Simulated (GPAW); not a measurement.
# P K ELNES/XANES of zinc-blende (GaP)₁₋ₓ(InP)ₓ at x = 0.5 from DFT, part 2 of 3

What does the P K edge look like in zinc-blende (GaP)₁₋ₓ(InP)ₓ at x = 0.5?

GPAW 26.7.0; X-ray absorption from dipole matrix elements to empty bands, plane-wave PAW LDA.

So far. Step 3 (The field without a hole): The mesh shows a gap of 0.71 eV. The excited electron is kept all the same, so that all members of the series, with or without a gap, are treated alike.

**5. Spectrum with XCH, P atom 4**

The holes are 8.0 Å apart. In GPAW the data set carries the hole's charge, so charge=0 means a charged cell and charge=-1 a neutral one. The excited electron is kept in the cell, where it fills the lowest empty states and screens the hole. After the field has converged, empty bands are computed with the density fixed and the dipole matrix elements are summed.

The absorber has 2 Ga at 2.39 Å and 2 In at 2.51 Å (distorted tetrahedral).

Input file xas.py:

```python
import numpy as np
from ase import Atoms
from ase.parallel import parprint, paropen
from gpaw import GPAW, PW, FermiDirac, Mixer, MixerDif, setup_paths
from gpaw.test import gen
setup_paths.insert(0, '.')
gen('P', name='fch1s', xcname='LDA', corehole=(1, 0, 1), write_xml=True)
from gpaw.mpi import world
world.barrier()

atoms = Atoms('InPGaPGaPInPGaPGaPInPInP',
    cell=[[0, 5.66, 5.66],
     [5.66, 0, 5.66],
     [5.66, 5.66, 0]],
    scaled_positions=[[0.0002499, 0.0017467, 0.0000484],
     [0.1291404, 0.1310231, 0.1297558],
     [0.9995827, 0.0009202, 0.5006734],
     [0.1333683, 0.1175627, 0.6158128],
     [0.9996619, 0.5021678, 0.999583],
     [0.1207348, 0.6210619, 0.1195386],
     [0.0007764, 0.5014983, 0.4996853],
     [0.1164723, 0.6352921, 0.6340759],
     [0.4999755, 0.9996421, 0.0003872],
     [0.6159686, 0.1153334, 0.1342301],
     [0.4986573, 0.0009469, 0.4995353],
     [0.6287406, 0.1121951, 0.6295035],
     [0.5011259, 0.4990516, 0.9995351],
     [0.6342282, 0.6341222, 0.1155665],
     [0.5007901, 0.4997942, 0.4998184],
     [0.6205695, 0.6407608, 0.6194816]],
    pbc=True)
atoms.calc = calc = GPAW(legacy_gpaw=True, mode=PW(400, force_complex_dtype=True), xc='LDA', setups={3: 'fch1s'},
    kpts={'size': (3, 3, 3), 'gamma': True}, occupations=FermiDirac(0.04),
    charge=-1, mixer=Mixer(0.1, 5, 50), maxiter=150,
    convergence={'density': 0.0001, 'eigenstates': 1e-6}, txt='scf.txt')
energy = atoms.get_potential_energy() + calc.get_reference_energy()
ef = calc.get_fermi_level()
out = dict(energy=energy, fermi=ef, forces=atoms.get_forces().tolist())
parprint(f'all-electron energy {energy:.4f} eV, Fermi level {ef:.4f} eV')
ev = np.array([[calc.get_eigenvalues(k, s) for k in range(len(calc.get_ibz_k_points()))] for s in range(calc.get_number_of_spins())])
out['homo'], out['lumo'], out['counts'] = ev[ev < ef].max(), ev[ev > ef].min(), sorted(set((ev < ef).sum((0, 2)).tolist()))
out['filled'] = (ev[:, 0] < ef).sum(1).tolist()

from ase.units import Ha
from gpaw.xas import dipole_matrix_elements
nb = int(calc.get_number_of_electrons() / 2) + 185
top, nb = nb, nb + 8 + nb // 12
nscf = calc.fixed_density(kpts={'size': (4, 4, 4), 'gamma': True}, nbands=nb,
    convergence={'bands': top, 'eigenstates': 5e-3}, maxiter=60, txt='nscf.txt')
cell = atoms.cell.array
ops = [cell.T @ U.T @ np.linalg.inv(cell.T) for U in nscf.wfs.kd.symmetry.op_scc]
filled = [52]  # bands filled in the ground state, by spin
E = np.arange(-6, 30, 0.1)
fwhm = np.interp(E, [4, 25], [0.9, 3.5])
Y, X, zero, highest = 0, 0, 1e9, 1e9
for spin in range(nscf.get_number_of_spins()):
    wfs = nscf.wfs
    mine = wfs.bd.get_slice()  # this rank's bands
    A = dipole_matrix_elements(wfs.setups[3])
    eps = np.zeros((wfs.kd.nibzkpts, nb))
    d = np.zeros((3, A.shape[1], wfs.kd.nibzkpts, nb), complex)
    for kpt in wfs.kpt_u:
        if kpt.s == spin and 3 in kpt.P_ani:
            eps[kpt.k, mine] = kpt.eps_n * Ha
            d[:, :, kpt.k, mine] = (kpt.weight * wfs.nspins / 2) ** 0.5 * np.inner(A, kpt.P_ani[3])
    world.sum(eps)
    world.sum(d)
    T = np.einsum('amkn,bmkn->abkn', d, d.conj()).real
    T = sum(np.einsum('ai,ijkn,bj->abkn', R, T, R) for R in ops) / len(ops)
    empty = np.ones_like(eps, bool) & (np.arange(nb) >= filled[spin])
    zero, highest = min(zero, eps[empty].min()), min(highest, eps[:, top - 1].min())
    lines = [(eps, T, empty)] if spin == 0 else lines + [(eps, T, empty)]
for eps, T, empty in lines:
    f = np.einsum('aakn->akn', T).reshape(3, -1)
    x = eps.ravel() - zero
    w = np.interp(x, E, fwhm) / 2.35482
    g = np.exp(-0.5 * ((E[:, None] - x) / w) ** 2) / (w * (2 * np.pi) ** 0.5)
    Y = Y + (f * empty.ravel()) @ g.T
    X = X + (f * ~empty.ravel()) @ g.T
out.update(E=E.round(2).tolist(), xas=Y.tolist(), xes=X.tolist(), zero=zero, valid=highest - zero, nk=len(eps), nb=nb)
for i in range(0, len(E), 10):
    parprint(f'{E[i]:7.2f}', *(f'{v:10.3e}' for v in Y[:, i]))
import json
with paropen('out.json', 'w') as f:
    json.dump(out, f)
```

Command:

```bash
$ OMP_NUM_THREADS=1 mpirun -n 4 gpaw python xas.py
```

Numbers of over 12 decimals in the logs are rounded to 6 here.

Log:

```text
Input parameters:
  charge: -1
  convergence: {density: 0.0001,
                eigenstates: 1e-06}
  kpts: {gamma: True,
         size: (3, 3, 3)}
  maxiter: 150
  mixer: {backend: pulay,
          beta: 0.1,
          method: separate,
          nmaxold: 5,
          weight: 50}
  mode: {ecut: 400.0,
         force_complex_dtype: True,
         name: pw}
  occupations: {fixmagmom: False,
                name: fermi-dirac,
                width: 0.04}
  setups: {3: fch1s}

Initialize ...

[... PAW data sets ...]

Reference energy: -922592.671408  # eV

Spin-paired calculation

[... convergence settings ...]
Symmetries present (total): 1
  [... symmetry matrices ...]

27 k-points: 3 x 3 x 3 Monkhorst-Pack grid
14 k-points in the irreducible part of the Brillouin zone
       k-points in crystal coordinates                weights
   0:     0.00000000    0.00000000    0.00000000          1/27
   1:     0.00000000    0.00000000    0.33333333          2/27
   2:     0.00000000    0.33333333   -0.33333333          2/27
   3:     0.00000000    0.33333333    0.00000000          2/27
   4:     0.00000000    0.33333333    0.33333333          2/27
   5:     0.33333333   -0.33333333   -0.33333333          2/27
   6:     0.33333333   -0.33333333    0.00000000          2/27
   7:     0.33333333   -0.33333333    0.33333333          2/27
   8:     0.33333333    0.00000000   -0.33333333          2/27
   9:     0.33333333    0.00000000    0.00000000          2/27
          ...
  13:     0.33333333    0.33333333    0.33333333          2/27

Wave functions: Plane wave expansion
  Cutoff energy: 400.000 eV
  Number of coefficients (min, max): 6573, 6615
  Pulay-stress correction: 0.000000 eV/Ang^3 (de/decut=0.000000)
  Using FFTW library
  Wavefunction extrapolation:
    Improved wavefunction reuse through dual PAW basis

Occupation numbers: Fermi-Dirac:
  width: 0.0400  # eV

Eigensolver
   Davidson(niter=2)

Densities:
  Coarse grid: 40*40*40 grid
  Fine grid: 80*80*80 grid
  Total Charge: 0.000000

Density mixing:
  Method: separate
  Backend: pulay
  Linear mixing parameter: 0.1
  old densities: 5
  Width of damping distribution: 1.1
  Damping of long wavelength oscillations: 50

[... Hamiltonian set-up ...]
Number of atoms: 16
Number of atomic orbitals: 84
Number of bands in calculation: 67
Number of valence electrons: 105
Bands to converge: occupied

... initialized

Initializing position-dependent things.

Density initialized from atomic densities
Creating initial wave functions:
  67 bands from LCAO basis set

                                   Ga

                             P
                   GP  Ga        In
                        In
                      P

             P             P
                 Ga
                  P    In
                    P

            P

       In

Atomic positions and initial magnetic moments

Positions:
   0 In     0.010160    0.001688    0.011301    ( 0.0000,  0.0000,  0.0000)
   1 P      1.476009    1.465352    1.472525    ( 0.0000,  0.0000,  0.0000)
   2 Ga     2.839020    8.491450    5.662846    ( 0.0000,  0.0000,  0.0000)
   3 P      4.150905    4.240365    1.420269    ( 0.0000,  0.0000,  0.0000)
   4 Ga     8.499910   11.315726    8.500356    ( 0.0000,  0.0000,  0.0000)
   5 P      4.191799    1.359947    4.198569    ( 0.0000,  0.0000,  0.0000)
   6 In     5.666699    2.832613    2.842875    ( 0.0000,  0.0000,  0.0000)
[...]
13 P      4.243238    4.243838    7.178863    ( 0.0000,  0.0000,  0.0000)
  14 In     5.657807    5.663444    5.663307    ( 0.0000,  0.0000,  0.0000)
  15 P      7.132972    7.018689    7.139129    ( 0.0000,  0.0000,  0.0000)

Unit cell:
           periodic     x           y           z      points  spacing
  1. axis:    yes    0.000000    5.660000    5.660000    40     0.1634
  2. axis:    yes    5.660000    0.000000    5.660000    40     0.1634
  3. axis:    yes    5.660000    5.660000    0.000000    40     0.1634

  Lengths:   8.004449   8.004449   8.004449
  Angles:   60.000000  60.000000  60.000000

Effective grid spacing dv^(1/3) = 0.1783

iter:   1   -96.454780
iter:   2   -93.863004   -1.51  -1.01
iter:   3   -90.797405   -1.17  -1.07
iter:   4   -90.965655   -2.05  -1.33
iter:   5   -90.568209   -2.19  -1.35
iter:   6   -90.514708   -2.45  -1.84
iter:   7   -90.488895   -3.26  -2.11
iter:   8   -90.491425c  -3.77  -2.70
iter:   9   -90.486506c  -4.17  -2.60
iter:  10   -90.486474c  -5.12  -3.06
iter:  11   -90.486404c  -6.15c -3.18
iter:  12   -90.486325c  -5.62  -3.31
iter:  13   -90.486322c  -6.59c -3.63
iter:  14   -90.486321c  -6.71c -3.67
iter:  15   -90.486321c  -6.91c -3.81
iter:  16   -90.486319c  -7.28c -3.90
iter:  17   -90.486319c  -7.87c -4.15c

Converged after 17 iterations.

Dipole moment: (-25.681148, -23.602841, -25.962713) |e|*Ang

Energy contributions relative to reference atoms: (reference = -922592.671408)

Kinetic:       +189.506052
Potential:     -175.542814
External:        +0.000000
XC:            -105.570163
Entropy (-ST):   -0.013796
Local:           +1.127504
SIC:             +0.000000
--------------------------
Free energy:    -90.493217
Extrapolated:   -90.486319

Showing only first 2 kpts
 Kpt  Band  Eigenvalues  Occupancy
  0    50      4.61235    2.00000
  0    51      4.65365    2.00000
  0    52      5.01020    2.00000
  0    53      5.73166    1.99994

  1    50      4.30149    2.00000
  1    51      4.33059    2.00000
  1    52      5.75200    1.99991
[...]
Fermi level: 6.15087

No gap
No difference between direct/indirect transitions

Forces in eV/Ang:
  0 In    0.48860    0.36825   -0.31382
  1 P     0.00935    0.02391    0.11934
  2 Ga   -0.36260   -0.49887   -0.43971
  3 P    -0.13911    0.00967   -0.01323
  4 Ga   -0.09889   -0.09769   -0.16051
  5 P    -0.08278    0.00218    0.03065
  6 In    0.44102   -0.29099    0.37213
[...]
13 P     0.02754    0.00575    0.01178
 14 In   -0.10399   -0.04024   -0.03990
 15 P    -0.00237   -0.02239   -0.13190
Scalar-relativistic atomic LDA calculation for P (Phosphorus, Z=15)
Core hole in 1s state (1s occupation: 1.0)
450 radial gridpoints.
|------------------------------------------------|
|------------------------------------------------|
[... the atom generator's iteration count ...]

Energy contributions:
-------------------------
Kinetic:     +261.768075
XC:           -17.966184
Potential:   -505.274962
-------------------------
Total:       -261.473071

state      eigenvalue         ekin         rmax
-----------------------------------------------
1s^1.0 :   -82.316117   109.824186        0.067
2s^2.0 :    -7.841975    17.549438        0.402
2p^6.0 :    -6.203561    17.373857        0.327
3s^2.0 :    -0.984498     2.880452        1.418
3p^3.0 :    -0.625684     2.280322        1.541
-----------------------------------------------
(units: Bohr and Hartree)

Generating PAW setup
Kinetic energy of the core from tauc = 249.749155
Cutoffs:
rc(s)=1.800
rc(p)=1.800
rc(d)=1.800
rc(vbar)=1.620
rc(comp)=1.800
rc(nct)=1.800

Kinetic energy of the core states: 249.166204
Charge: 1.0
Core electrons: 9.0
Valence electrons: 5.0
Pseudo-core charge: 0.082129
Shape function alpha=3.086
Pseudo-electron charge 5.474914
state    eigenvalue         norm
--------------------------------
3s(2) :    -0.984498     1.193424
*s    :     0.015502
3p(3) :    -0.625684     1.001979
*p    :     0.374316
*d    :     0.000000
--------------------------------

Diagonalizing with gridspacing h=0.050

state   all-electron     PAW
-------------------------------
3s:      -0.984498    -0.984928
3p:      -0.625684    -0.626173
*d:                   -0.152187
*f:                   -0.017358
-------------------------------
all-electron energy -922683.1577 eV, Fermi level 6.1509 eV
[...]
27.00  3.612e-06  3.358e-06  3.331e-06
  28.00  3.190e-06  2.945e-06  2.965e-06
  29.00  2.818e-06  2.552e-06  2.623e-06
```

Wall time 11 min (4 MPI ranks of Arm Neoverse N1, shared host); peak memory 0.78 GiB.

The P K spectrum, P atom 4, excited-electron core hole (neutral cell) (energy from the bottom of the conduction band, which holds the excited electron; intensity scaled to a mean of 1 over the first 20 eV):

```tsv
E (eV)	isotropic	ε ∥ x	ε ∥ y
-2.00	0.00	0.00	0.00
-1.25	0.00	0.00	0.00
-0.50	0.00	0.00	0.00
0.25	0.10	0.11	0.10
1.00	0.89	0.93	0.86
1.75	1.64	1.67	1.62
2.50	1.51	1.58	1.48
3.25	1.37	1.36	1.37
4.00	2.16	2.09	2.19
4.75	1.29	1.28	1.30
5.50	1.03	1.00	1.05
6.25	1.40	1.37	1.40
7.00	1.39	1.41	1.39
7.75	1.06	1.06	1.06
8.50	1.04	1.03	1.05
9.25	0.83	0.83	0.83
10.00	0.65	0.67	0.65
10.75	0.66	0.68	0.65
11.50	0.77	0.77	0.76
12.25	0.89	0.89	0.89
13.00	0.98	0.98	0.98
13.75	0.98	0.98	0.98
14.50	0.93	0.91	0.93
15.25	0.87	0.85	0.87
16.00	0.81	0.80	0.81
16.75	0.75	0.75	0.75
17.50	0.69	0.69	0.69
18.25	0.65	0.65	0.66
19.00	0.67	0.66	0.67
19.75	0.71	0.69	0.72
20.50	0.74	0.72	0.75
21.25	0.75	0.72	0.77
22.00	0.76	0.72	0.78
22.75	0.78	0.75	0.80
23.50	0.84	0.82	0.85
24.25	0.90	0.91	0.90
25.00	0.95	0.99	0.94
25.75	0.97	1.01	0.95
26.50	0.94	0.99	0.92
```

Main maxima below 24 eV (height): 1.7 eV (1.64), 3.9 eV (2.19), 6.6 eV (1.53) and 13.4 eV (1.00). A K edge sees empty p states on the absorber.

The total-energy difference is 2147.03 eV. One term is added: -15.84 eV, since the hole is spin-paired here and a spin-polarised one costs that much less in the free atom (computed apart). The photon energy is then 2131.19 eV. The functional leaves an error in such absolute values: in the free atom LDA prices this hole 8.5 eV below PBE (computed apart), and PBE is itself good to a few eV.

**6. Reference energy of the cell**

The absorbing element, whose data set is made anew, changes for the next run, so it gets a reference energy of its own.

Input file scf.py:

```python
import numpy as np
from ase import Atoms
from ase.parallel import parprint, paropen
from gpaw import GPAW, PW, FermiDirac, Mixer, MixerDif, setup_paths
from gpaw.test import gen
setup_paths.insert(0, '.')
gen('Ga', name='nch1s', xcname='LDA', corehole=(1, 0, 0), write_xml=True)
from gpaw.mpi import world
world.barrier()

atoms = Atoms('InPGaPGaPInPGaPGaPInPInP',
    cell=[[0, 5.66, 5.66],
     [5.66, 0, 5.66],
     [5.66, 5.66, 0]],
    scaled_positions=[[0.0002499, 0.0017467, 0.0000484],
     [0.1291404, 0.1310231, 0.1297558],
     [0.9995827, 0.0009202, 0.5006734],
     [0.1333683, 0.1175627, 0.6158128],
     [0.9996619, 0.5021678, 0.999583],
     [0.1207348, 0.6210619, 0.1195386],
     [0.0007764, 0.5014983, 0.4996853],
     [0.1164723, 0.6352921, 0.6340759],
     [0.4999755, 0.9996421, 0.0003872],
     [0.6159686, 0.1153334, 0.1342301],
     [0.4986573, 0.0009469, 0.4995353],
     [0.6287406, 0.1121951, 0.6295035],
     [0.5011259, 0.4990516, 0.9995351],
     [0.6342282, 0.6341222, 0.1155665],
     [0.5007901, 0.4997942, 0.4998184],
     [0.6205695, 0.6407608, 0.6194816]],
    pbc=True)
atoms.calc = calc = GPAW(legacy_gpaw=True, mode=PW(400, force_complex_dtype=True), xc='LDA', setups={2: 'nch1s'},
    kpts={'size': (3, 3, 3), 'gamma': True}, occupations=FermiDirac(0.02),
    charge=0, mixer=Mixer(0.1, 5, 50), maxiter=150,
    convergence={'density': 0.0001, 'eigenstates': 1e-6}, txt='scf.txt')
energy = atoms.get_potential_energy() + calc.get_reference_energy()
ef = calc.get_fermi_level()
out = dict(energy=energy, fermi=ef, forces=atoms.get_forces().tolist())
parprint(f'all-electron energy {energy:.4f} eV, Fermi level {ef:.4f} eV')
ev = np.array([[calc.get_eigenvalues(k, s) for k in range(len(calc.get_ibz_k_points()))] for s in range(calc.get_number_of_spins())])
out['homo'], out['lumo'], out['counts'] = ev[ev < ef].max(), ev[ev > ef].min(), sorted(set((ev < ef).sum((0, 2)).tolist()))
out['filled'] = (ev[:, 0] < ef).sum(1).tolist()
import json
with paropen('out.json', 'w') as f:
    json.dump(out, f)
```

Command:

```bash
$ OMP_NUM_THREADS=1 mpirun -n 4 gpaw python scf.py
```

Log:

```text
Input parameters:
  convergence: {density: 0.0001,
                eigenstates: 1e-06}
  kpts: {gamma: True,
         size: (3, 3, 3)}
  maxiter: 150
  mixer: {backend: pulay,
          beta: 0.1,
          method: separate,
          nmaxold: 5,
          weight: 50}
  mode: {ecut: 400.0,
         force_complex_dtype: True,
         name: pw}
  occupations: {fixmagmom: False,
                name: fermi-dirac,
[...]
4s(2) :    -0.336865     1.140380
*s    :     0.663135
4p(1) :    -0.100461     1.012264
*p    :     0.899539
*d    :     0.000000
--------------------------------

Diagonalizing with gridspacing h=0.050

state   all-electron     PAW
-------------------------------
4s:      -0.336865    -0.337024
4p:      -0.100461    -0.100552
*d:                    0.030615
*f:                    0.065359
-------------------------------
all-electron energy -924830.1919 eV, Fermi level 5.1135 eV
[key lines of the parts left out:]
Converged after 15 iterations.
Dipole moment: (-25.648833, -23.550983, -25.841574) |e|*Ang
Free energy:    -79.959315
Fermi level: 5.11355
```

Elapsed: 97 s, on 4 MPI ranks; peak memory 0.34 GiB; 6.5 min of CPU time.

Reference energy: -924830.192 eV with the cores included.

(Part 2 of 3 ends here.)

[Banner, clock and machine lines of the logs are left out without a mark of their own.]

[Logs are printed without paths, hosts, clocks, repeated set-up lines and the standing remarks that a program may print on its own settings, such as how far it seeks lower states.]

[Hosts, paths, dates, database ids (printed as entryN), source tags and the programs' standing remarks are cut or masked in the printed files.]

[Lists of maxima count a maximum above −3 eV only where it reaches 4 % of the highest in the window and stands out from its surroundings by 2 % of it (1.5 % where it reaches 55 %); shoulders and weaker maxima are passed over, and of the rest the first, up to two pre-edge ones and the few strongest are named.]
